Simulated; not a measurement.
# Amorphous C: valence band and core levels, part 2 of 7

How wide do site differences make the core lines of amorphous C?

DFT, PBE, plane-wave PAW, scalar-relativistic; PAW set soft_1.

So far: The starting structure; Relaxing the atoms.

**3. Dynamics at 3500 K**

A short run with the thermostat set to 3500 K, starting from rest and too brief to equilibrate, lets the random network rearrange; the cutoff and mesh are cut down, since only a plausible structure is wanted. It starts from the last accepted geometry of the run before, which hadn't met its force target.

input.yaml

```yaml
crystal:
  lattice:
    - [6.1281413518, 0.0, 0.0]
    - [0.0, 6.1281413518, 0.0]
    - [0.0, 0.0, 6.1281413518]
  atoms:
    - { symbol: C, position: [0.46496186, 0.95692, 0.20801234] }
    - { symbol: C, position: [0.98384072, 0.39644598, 0.41401835] }
    - { symbol: C, position: [0.07186241, 0.74410066, 0.64707042] }
    - { symbol: C, position: [0.36126696, 0.76949612, 0.26927789] }
    - { symbol: C, position: [0.60302574, 0.33121527, 0.21827613] }
    - { symbol: C, position: [0.15103438, 0.11323548, 0.81820861] }
    - { symbol: C, position: [0.2144146, 0.5226601, 0.96546908] }
    - { symbol: C, position: [0.28908488, 0.27834459, 0.93300965] }
    - { symbol: C, position: [0.4632181, -0.08832597, 0.76443162] }
    - { symbol: C, position: [0.77156347, 0.66861268, 0.89620713] }
    - { symbol: C, position: [0.09750722, 0.55417309, 0.51313976] }
    - { symbol: C, position: [-0.00546707, 0.59499182, 0.86534884] }
    - { symbol: C, position: [0.54712038, 0.07508427, 0.90422653] }
    - { symbol: C, position: [0.42034719, 0.46395421, 0.84598032] }
    - { symbol: C, position: [0.85960958, 0.8399488, 0.54191505] }
    - { symbol: C, position: [0.23452347, -0.08674996, 0.72942329] }
    - { symbol: C, position: [0.68639833, 0.91319793, 0.26797179] }
    - { symbol: C, position: [0.7581426, 0.04544787, 0.84796706] }
    - { symbol: C, position: [0.22454818, 0.43158208, 0.36158386] }
    - { symbol: C, position: [0.80918499, 0.26330512, 0.34317012] }
    - { symbol: C, position: [0.72835461, 0.71802848, 0.37649931] }
    - { symbol: C, position: [0.23539454, 0.60243552, 0.17991442] }
    - { symbol: C, position: [0.52458532, 0.6289491, 0.39104646] }
    - { symbol: C, position: [0.7029895, 0.84000885, 0.73890675] }
    - { symbol: C, position: [0.46099345, 0.41179435, 0.40324315] }
    - { symbol: C, position: [0.64680982, 0.47939005, -0.02851256] }
    - { symbol: C, position: [0.45069293, 0.16835741, 0.09613649] }
    - { symbol: C, position: [0.86324592, 0.39628361, 0.88282118] }
    - { symbol: C, position: [0.83055215, 0.04113776, 0.38309838] }
    - { symbol: C, position: [0.9336986, 0.17530519, 0.84241383] }
kpoints:
  mp_grid: { grid: [1, 1, 1] }
scf:
  occupations: { method: fermi_dirac, width: 0.1 }
  n_extra_bands: 21
hamiltonian:
  xc: pbe
  pseudopotentials: { kind: paw, paw: { folder: soft_1 } }
output:
  forces: true
basis:
  ecutwfc: 320
md:
  timestep: 1.5
  n_steps: 495
  ensemble: nvt_langevin
  temperature: 3500
  seed: 0
```

The run is started by

```console
$ dft run input.yaml --threads 8 --pin off --max-ram 23552MiB --backend cpu --events-out ev --progress --plain --runs-dir out
```

Numbers of over 12 decimals in the logs are rounded to 6 here.

The program printed:

```text
Warning: md: disabling space-group detection — thermal motion breaks the input geometry's symmetry, so no spatial operation reduces the k-mesh or symmetrises the density; time reversal is kept, so that k and −k are solved as one point where they differ and the mesh holds both, and exact exchange and, on two spinor components, a DFT+U term hold to it where the run has them: on two components no moment then forms, and  [...]
[...]
Crystal: 30 atoms, lattice volume = 230.137 Å³
Basis set: ecut = 320 eV, 2945 PW (Γ), exchange–correlation on 72×72×72 points (8 copies of the dense FFT grid, shifted against one another)
Bands: 81, of which v1, the nominal top of the filled ones, is band 60 counted from 1 (59 counted from 0)
Symmetry: 1 space group operations
k-points: 1
[...]
SCF iter   1: F=—  HF=-7505.971438 eV  |F-HF|=—  |Δ(HF+E_count)|=         —  Δρ=1.29e-1  dr2=3.62e1  ethr=3.10e-3  ⟨swp⟩=6.0  Hψ=347  notcnv=0  defer=6
[...]
SCF iter  10: F=-7492.144151 eV  HF=-7492.144151 eV  |F-HF|=3.85e-9  |Δ(HF+E_count)|=   5.96e-8  Δρ=1.10e-6  dr2=3.62e-9  ethr=2.50e-11  ⟨swp⟩=4.0  Hψ=259  notcnv=0
SCF 1 converged in 10 iterations: F = -7492.144151 eV  dr2 = 3.62e-9
[...]
md step     0: t =     0.00 fs  T =     0.0 K  F+E_penalty+E_count = -7492.14415084 eV  E_kin = 0.000000 eV  (10 SCF iters)
[...]
SCF iter   8: F=-7492.145005 eV  HF=-7492.145005 eV  |F-HF|=5.37e-9  |Δ(HF+E_count)|=   2.55e-8  Δρ=1.73e-6  dr2=9.51e-9  ethr=2.50e-11  ⟨swp⟩=4.0  Hψ=250  notcnv=0
SCF 2 converged in 8 iterations: F = -7492.145005 eV  dr2 = 9.51e-9
[...]
md step     1: t =     1.50 fs  T =   110.3 K  F+E_penalty+E_count = -7492.14500469 eV  E_kin = 0.427872 eV  (8 SCF iters)
[...]
SCF iter   8: F=-7492.098372 eV  HF=-7492.098372 eV  |F-HF|=4.18e-10  |Δ(HF+E_count)|=   6.61e-9  Δρ=2.93e-6  dr2=1.25e-8  ethr=2.50e-11  ⟨swp⟩=3.0  Hψ=317  notcnv=0
SCF 3 converged in 8 iterations: F = -7492.098372 eV  dr2 = 1.25e-8
[...]
md step     2: t =     3.00 fs  T =   226.4 K  F+E_penalty+E_count = -7492.09837219 eV  E_kin = 0.878064 eV  (8 SCF iters)
[... from here on, the SCF cycles and remarks between the steps are left out ...]
md step     3: t =     4.50 fs  T =   287.4 K  F+E_penalty+E_count = -7491.95464006 eV  E_kin = 1.114408 eV  (8 SCF iters)
md step     4: t =     6.00 fs  T =   316.3 K  F+E_penalty+E_count = -7491.74224018 eV  E_kin = 1.226536 eV  (8 SCF iters)
md step     5: t =     7.50 fs  T =   357.3 K  F+E_penalty+E_count = -7491.55376132 eV  E_kin = 1.385656 eV  (7 SCF iters)
md step     6: t =     9.00 fs  T =   459.7 K  F+E_penalty+E_count = -7491.39829804 eV  E_kin = 1.782442 eV  (8 SCF iters)
md step     7: t =    10.50 fs  T =   519.1 K  F+E_penalty+E_count = -7491.23922346 eV  E_kin = 2.012788 eV  (8 SCF iters)
md step     8: t =    12.00 fs  T =   591.5 K  F+E_penalty+E_count = -7491.11686414 eV  E_kin = 2.293854 eV  (8 SCF iters)
md step     9: t =    13.50 fs  T =   626.6 K  F+E_penalty+E_count = -7491.01608163 eV  E_kin = 2.429731 eV  (7 SCF iters)
md step    10: t =    15.00 fs  T =   767.5 K  F+E_penalty+E_count = -7490.90227555 eV  E_kin = 2.976302 eV  (9 SCF iters)
md step    11: t =    16.50 fs  T =   853.2 K  F+E_penalty+E_count = -7490.77703385 eV  E_kin = 3.308627 eV  (7 SCF iters)
md step    12: t =    18.00 fs  T =   877.8 K  F+E_penalty+E_count = -7490.58666620 eV  E_kin = 3.404057 eV  (8 SCF iters)
md step    13: t =    19.50 fs  T =   937.3 K  F+E_penalty+E_count = -7490.29090097 eV  E_kin = 3.634809 eV  (8 SCF iters)
md step    14: t =    21.00 fs  T =   909.2 K  F+E_penalty+E_count = -7489.90387033 eV  E_kin = 3.525565 eV  (8 SCF iters)
md step    15: t =    22.50 fs  T =   960.2 K  F+E_penalty+E_count = -7489.38112504 eV  E_kin = 3.723632 eV  (8 SCF iters)
md step    16: t =    24.00 fs  T =   979.9 K  F+E_penalty+E_count = -7488.75464024 eV  E_kin = 3.799764 eV  (7 SCF iters)
md step    17: t =    25.50 fs  T =   850.6 K  F+E_penalty+E_count = -7488.15574339 eV  E_kin = 3.298387 eV  (7 SCF iters)
md step    18: t =    27.00 fs  T =   882.5 K  F+E_penalty+E_count = -7487.83713725 eV  E_kin = 3.422315 eV  (8 SCF iters)
md step    19: t =    28.50 fs  T =   928.5 K  F+E_penalty+E_count = -7487.84168245 eV  E_kin = 3.600360 eV  (8 SCF iters)
md step    20: t =    30.00 fs  T =  1063.3 K  F+E_penalty+E_count = -7488.05508189 eV  E_kin = 4.123112 eV  (9 SCF iters)
md step    21: t =    31.50 fs  T =  1112.6 K  F+E_penalty+E_count = -7488.48598515 eV  E_kin = 4.314408 eV  (8 SCF iters)
md step    22: t =    33.00 fs  T =  1289.9 K  F+E_penalty+E_count = -7488.94658869 eV  E_kin = 5.001960 eV  (7 SCF iters)
md step    23: t =    34.50 fs  T =  1287.8 K  F+E_penalty+E_count = -7489.17113873 eV  E_kin = 4.993969 eV  (8 SCF iters)
md step    24: t =    36.00 fs  T =  1256.2 K  F+E_penalty+E_count = -7489.11208521 eV  E_kin = 4.871334 eV  (7 SCF iters)
md step    25: t =    37.50 fs  T =  1248.8 K  F+E_penalty+E_count = -7488.85028660 eV  E_kin = 4.842527 eV  (7 SCF iters)
md step    26: t =    39.00 fs  T =  1167.3 K  F+E_penalty+E_count = -7488.37122478 eV  E_kin = 4.526723 eV  (8 SCF iters)
md step    27: t =    40.50 fs  T =  1132.4 K  F+E_penalty+E_count = -7487.84766012 eV  E_kin = 4.391185 eV  (8 SCF iters)
md step    28: t =    42.00 fs  T =  1130.8 K  F+E_penalty+E_count = -7487.49028214 eV  E_kin = 4.385017 eV  (8 SCF iters)
md step    29: t =    43.50 fs  T =  1139.1 K  F+E_penalty+E_count = -7487.28189514 eV  E_kin = 4.417124 eV  (8 SCF iters)
md step    30: t =    45.00 fs  T =  1124.0 K  F+E_penalty+E_count = -7487.22503265 eV  E_kin = 4.358717 eV  (9 SCF iters)
md step    31: t =    46.50 fs  T =  1241.3 K  F+E_penalty+E_count = -7487.13884910 eV  E_kin = 4.813421 eV  (8 SCF iters)
md step    32: t =    48.00 fs  T =  1247.6 K  F+E_penalty+E_count = -7486.99650555 eV  E_kin = 4.838073 eV  (9 SCF iters)
md step    33: t =    49.50 fs  T =  1386.4 K  F+E_penalty+E_count = -7486.91667709 eV  E_kin = 5.376176 eV  (9 SCF iters)
md step    34: t =    51.00 fs  T =  1369.6 K  F+E_penalty+E_count = -7486.81525556 eV  E_kin = 5.310992 eV  (9 SCF iters)
md step    35: t =    52.50 fs  T =  1503.9 K  F+E_penalty+E_count = -7486.68910206 eV  E_kin = 5.831712 eV  (8 SCF iters)
md step    36: t =    54.00 fs  T =  1474.7 K  F+E_penalty+E_count = -7486.56550439 eV  E_kin = 5.718495 eV  (8 SCF iters)
md step    37: t =    55.50 fs  T =  1509.5 K  F+E_penalty+E_count = -7486.40706051 eV  E_kin = 5.853674 eV  (8 SCF iters)
md step    38: t =    57.00 fs  T =  1610.6 K  F+E_penalty+E_count = -7486.19006093 eV  E_kin = 6.245758 eV  (8 SCF iters)
md step    39: t =    58.50 fs  T =  1568.6 K  F+E_penalty+E_count = -7486.03109964 eV  E_kin = 6.082740 eV  (8 SCF iters)
[...]
md step    54: t =    81.00 fs  T =  2335.1 K  F+E_penalty+E_count = -7484.05340216 eV  E_kin = 9.055028 eV  (8 SCF iters)
md step    55: t =    82.50 fs  T =  2489.5 K  F+E_penalty+E_count = -7484.15809503 eV  E_kin = 9.653646 eV  (9 SCF iters)
md step    56: t =    84.00 fs  T =  2562.1 K  F+E_penalty+E_count = -7484.24446404 eV  E_kin = 9.935393 eV  (9 SCF iters)
md step    57: t =    85.50 fs  T =  2506.9 K  F+E_penalty+E_count = -7484.49573105 eV  E_kin = 9.721377 eV  (8 SCF iters)
md step    58: t =    87.00 fs  T =  2522.8 K  F+E_penalty+E_count = -7484.99999128 eV  E_kin = 9.782729 eV  (8 SCF iters)
md step    59: t =    88.50 fs  T =  2806.5 K  F+E_penalty+E_count = -7485.61279459 eV  E_kin = 10.882964 eV  (7 SCF iters)
md step    60: t =    90.00 fs  T =  2898.3 K  F+E_penalty+E_count = -7485.76545530 eV  E_kin = 11.238852 eV  (9 SCF iters)
md step    61: t =    91.50 fs  T =  2804.9 K  F+E_penalty+E_count = -7485.25366220 eV  E_kin = 10.877029 eV  (8 SCF iters)
md step    62: t =    93.00 fs  T =  2511.4 K  F+E_penalty+E_count = -7484.66352698 eV  E_kin = 9.738530 eV  (8 SCF iters)
md step    63: t =    94.50 fs  T =  2477.5 K  F+E_penalty+E_count = -7484.74714556 eV  E_kin = 9.607410 eV  (8 SCF iters)
md step    64: t =    96.00 fs  T =  3050.5 K  F+E_penalty+E_count = -7485.67545780 eV  E_kin = 11.829378 eV  (8 SCF iters)
SCF iter   1: F=—  HF=-7486.659024 eV  |F-HF|=—  |Δ(HF+E_count)|=         —  Δρ=2.88e-3  dr2=1.36e-2  ethr=2.43e-4  ⟨swp⟩=5.0  Hψ=204  notcnv=0  defer=9
[...]
SCF iter   8: F=-7486.652543 eV  HF=-7486.652543 eV  |F-HF|=2.21e-10  |Δ(HF+E_count)|=   1.76e-8  Δρ=2.08e-6  dr2=1.28e-8  ethr=2.50e-11  ⟨swp⟩=4.0  Hψ=249  notcnv=0
SCF 66 converged in 8 iterations: F = -7486.652543 eV  dr2 = 1.28e-8
md step    65: t =    97.50 fs  T =  3081.6 K  F+E_penalty+E_count = -7486.65254295 eV  E_kin = 11.949803 eV  (8 SCF iters)
SCF iter   1: F=—  HF=-7486.748824 eV  |F-HF|=—  |Δ(HF+E_count)|=         —  Δρ=3.25e-3  dr2=1.92e-2  ethr=1.14e-4  ⟨swp⟩=4.0  Hψ=227  notcnv=0  defer=9
[...]
SCF iter   5: F=—  HF=-7486.742078 eV  |F-HF|=—  |Δ(HF+E_count)|=   1.43e-5  Δρ=3.14e-5  dr2=2.37e-6  ethr=1.20e-8  ⟨swp⟩=2
```

Wall time 2.2 min (8 threads of Arm Neoverse V2, shared host); peak memory 0.31 GiB.

In the SCF lines HF is the Harris–Foulkes energy and dr2 the Hartree energy of the density residual, in eV; the loop may stop once dr2 is under the threshold and the program's other checks hold. Hψ counts applications of the Hamiltonian.

Rows from the run:

```tsv
time (fs)	T (K)	potential (meV/atom)
0.0	0	0.0
49.5	1386	174.2
99.0	3014	180.1
148.5	2445	344.8
198.0	2749	300.2
247.5	3135	318.1
297.0	2935	401.9
346.5	3918	245.5
396.0	4023	236.6
445.5	3795	185.5
495.0	3778	92.0
544.5	2786	94.0
594.0	3011	61.6
643.5	3417	141.4
693.0	3613	9.8
742.5	2094	81.8
```

Mean square displacement at the end: C 1.1 Å².

Positions (Å) and forces (eV/Å) at 742.5 fs:

```xyz
30
Lattice="6.128 0.000 0.000 0.000 6.128 0.000 0.000 0.000 6.128" Properties=species:S:1:pos:R:3:forces:R:3 pbc="T T T"
C     2.464    5.631    1.275   -0.618    0.941    1.789
C     7.392    3.234    0.724   -0.296   -4.669    3.164
C     1.228    5.494    2.601    3.001   -4.061    1.294
C     3.253    4.945    0.216   -0.444    0.838    0.373
C     4.582    3.114    1.015    5.317    2.129    0.148
C     1.883    1.334    4.269    2.634   -0.613    1.061
C     2.222    3.729    4.087    4.484    1.408    0.665
C     2.835    2.306    4.425   -2.923    1.170    0.785
C     4.119    0.455    3.699   -4.964    2.206    1.868
C     5.504    4.563    4.342    4.718   -1.025   -0.608
C     1.148    4.488    0.190   -0.530   -1.340   -2.740
C     0.859    4.141    3.487   -0.559   -0.820   -0.860
C     4.432    1.892    4.349   -4.312    0.989   -1.533
C     3.446    3.931    2.990    0.623   -5.841   -0.161
C     6.342    6.504    2.623   -0.697   -1.320    1.433
C     2.487    0.021    4.299    1.460    0.376   -3.147
C     6.004    6.424    0.127   -3.402    0.366   -3.299
C     5.587    0.965    4.771    1.637    0.108    1.267
C     2.374    2.196    1.253    0.534    1.270    0.998
C     6.072    2.575    1.519    0.122    0.181   -4.195
C     5.851    4.926   -0.061    2.055    2.083   -3.167
C     2.310    4.965   -0.964    0.437   -3.035    1.790
C     4.629    4.363    0.337   -3.086   -4.421    3.850
C     5.314    5.913    3.699    0.501   -1.519    0.472
C     3.717    2.557    2.013   -6.841    3.900   -4.291
C     4.817    3.264   -2.586    0.695    2.052    4.695
C     2.306    0.843    1.400    1.901    1.378   -1.760
C     6.211    2.895    2.992   -0.201   -0.327   -0.845
C     6.026    0.973    1.270    0.275    2.750    1.580
C     6.669    1.386    3.732   -1.520    4.845   -0.624
```

From the last frames. Table of pair distribution g(r), C–C by r; read off at these points:

```tsv
r (Å)	pair distribution g(r), C–C
1.20	0
1.40	1.75
1.60	2.65
1.80	0.371
2.00	0.0937
2.20	0.334
2.40	0.914
2.55	1.97
2.60	1.66
2.80	0.991
3.00	0.793
3.20	0.841
3.40	1.06
3.60	1.25
3.73	1.49
3.80	1.14
4.00	0.980
4.05	1.19
4.20	0.955
```

Beyond half the shortest lattice vector, 3.1 Å, g(r) counts periodic images.

Numbers from this step:

* free energy: -7489.6916 eV
* energy at zero smearing: -7489.6125 eV
* smearing term TS: 0.1583 eV
* Fermi energy: 8.837 eV
* gap by band count: 0.3889 eV
* symmetry operations: 1

(Continued in part 3 of 7.)

[Logs are printed without paths, hosts, clocks, repeated set-up lines and the standing remarks that a program may print on its own settings, such as how far it seeks lower states.]

[Hosts, paths, dates, database ids (printed as entryN), source tags and the programs' standing remarks are cut or masked in the printed files.]

[Maps of the electrostatic potential energy from the program leave out the sawtooth potential of an applied field or a dipole correction, so their vacuum need not be flat; work functions include it.]
